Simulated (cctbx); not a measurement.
## Symmetry from intensities

Cell: a = 5.8240 Å, b = 5.9350 Å, c = 6.7450 Å, α = 74.69°, β = 77.49°, γ = 88.99°. Expected content of the cell: Cu4 Co3 Fe3 O12.

The data are simulated with cctbx, not measured: Mo Kα, λ = 0.71073 Å, to d = 0.84 Å, 70 % of the full sphere, strongest reflection 20000 counts, noise from counting, a 1.5 % proportional error and a noise floor of 4 counts (s.d.); no absorption.

A first pass over the reflections prints:

```text
1040 reflections to d = 0.840 A
centring   violations  <I/sigma> of those
    A        398 of   525     13.0
    B        401 of   526     13.1
    C        389 of   517      9.4
    I        401 of   518     13.2
    R        519 of   686     12.8
    F        594 of   784     11.8
Laue class    unique    Rint  (classes that these axes allow; Friedel mates merged)
P -1              693   0.017
space group    extra absences  I>4sigma  <I/sigma>
P 1                     0          0         -  acentric
P -1                    0          0         -  centric
Wilson B = -0.12 A^2   <|E^2-1|> = 1.535 (0.968 centric, 0.736 acentric)   E^2>4: 9.1 %
shell (A)         n   <I/sigma>
 6.35 - 1.67     88     17.8
 1.67 - 1.33     83     18.0
 1.33 - 1.16     89     17.9
 1.16 - 1.06     94      8.5
 1.06 - 0.98     75     11.1
 0.98 - 0.92    100     18.4
 0.92 - 0.88     83      8.8
 0.88 - 0.84     81     12.0
```

Q: Read the symmetry from these tables.

Every centring test has many violations, so the lattice is primitive.

Only P -1 fits these axes (Rint 0.017); a search for a hidden higher lattice was not made.

2 settings pass the absence test. No glide or screw absences show, which leaves P 1 and P -1.

⟨|E²−1|⟩ = 1.535 is above even the centric ideal, a mark of pseudo-translation (a class of systematically weak reflections). The Wilson B of -0.12 Å² means U ≈ -0.0015 Å², too small to be real: the Wilson fit fails with so few reflections and atoms.

The true group is P-1 (no. 2), Laue class -1, centrosymmetric. The tables only narrow the choice to the tied entries; cell content, site symmetry and trial solutions must settle it.

This is a model crystal, built by substitution and not relaxed, with assumed displacement parameters.

Measured cost: 0.26 s on 1 thread of Arm Neoverse V2, shared host (cctbx, space-group search, Fe3Co3Cu4O12).

[Logs are printed without paths, hosts, clocks, repeated set-up lines and the standing remarks that a program may print on its own settings, such as how far it seeks lower states.]
